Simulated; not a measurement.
**Phonon-limited resistivity of Al(111) film of 2 layers**

The cell holds 2 atoms: 2 Al. Cell: a = 2.738 Å, b = 2.738 Å, c = 28.477 Å, α = 90.0°, β = 90.0°, γ = 120.0°. It derives from Al. Vacuum lies along c.

```
Al
1.0
     2.73829    0.00000    0.00000
    -1.36914    2.37143    0.00000
     0.00000    0.00000   28.47654
Al
2
Direct
  0.00000 0.00000 0.19151
  0.33333 0.66667 0.27688
```

| Quantity | Value |
| --- | --- |
| method | DFT PBEsol, scalar-relativistic, plane waves, PAW |
| program | unnamed code |
| settings of one run | cutoff 420 eV, 12×12×1 k-mesh, Methfessel-Paxton occupations, smearing width 0.2 eV, 18×18×1 scattering mesh, 3×3×1 q-mesh |
| cost | 7 runs, 1.8 min in all on 4 threads of Arm Neoverse V2, shared host (the runs of this entry) |
| notes | In doubt: the program doubts the meshes or the phonons of the coupling sums (in some of the runs), which bears on λ, Tc and transport values. Values taken over the cell’s volume include its vacuum. The program’s warnings: eigensolver not converged, symmetry narrowed by fft grid and vibrations at or below zero. The resistivity is not converged: the component that moves most changes by 42 % between the two finest meshes at 300 K. The structure is a hand-built model. In the run quoted no mode is imaginary at the wavevectors of the 3×3×1 mesh; wavevectors off that mesh are interpolated. In the plain interpolation 0.23 % of the modes are imaginary. Only scattering by harmonic phonons counts; impurities, grain boundaries and thermal expansion are left out. The structure was built by hand as an ordered model, and its stability against other phases was not tested. |
| run | PBEsol, q 3×3×1, k 12×12×1, scattering 18×18×1 |
| coupling constant λ | 1.12 |
| log mean phonon energy ħω_log | 10.2 meV |
| states at the Fermi level | 0.553 states/eV/spin/cell |
| sheet resistance at 300 K | 134 Ω per square |
| change between its two finest scattering meshes | λ 55 %, resistivity at 300 K 42 % |
| time of that run | 47 s |

On the last rung that gave a resistivity at the base settings (q 3×3×1, k 12×12×1, scattering 18×18×1), Al(111) film of 2 layers has λ = 1.1 and a phonon-limited sheet resistance of 134 Ω per square at 300 K.

[Logs are printed without paths, hosts, clocks, repeated set-up lines and the standing remarks that a program may print on its own settings, such as how far it seeks lower states.]

[Hosts, paths, dates, database ids (printed as entryN), source tags and the programs' standing remarks are cut or masked in the printed files.]
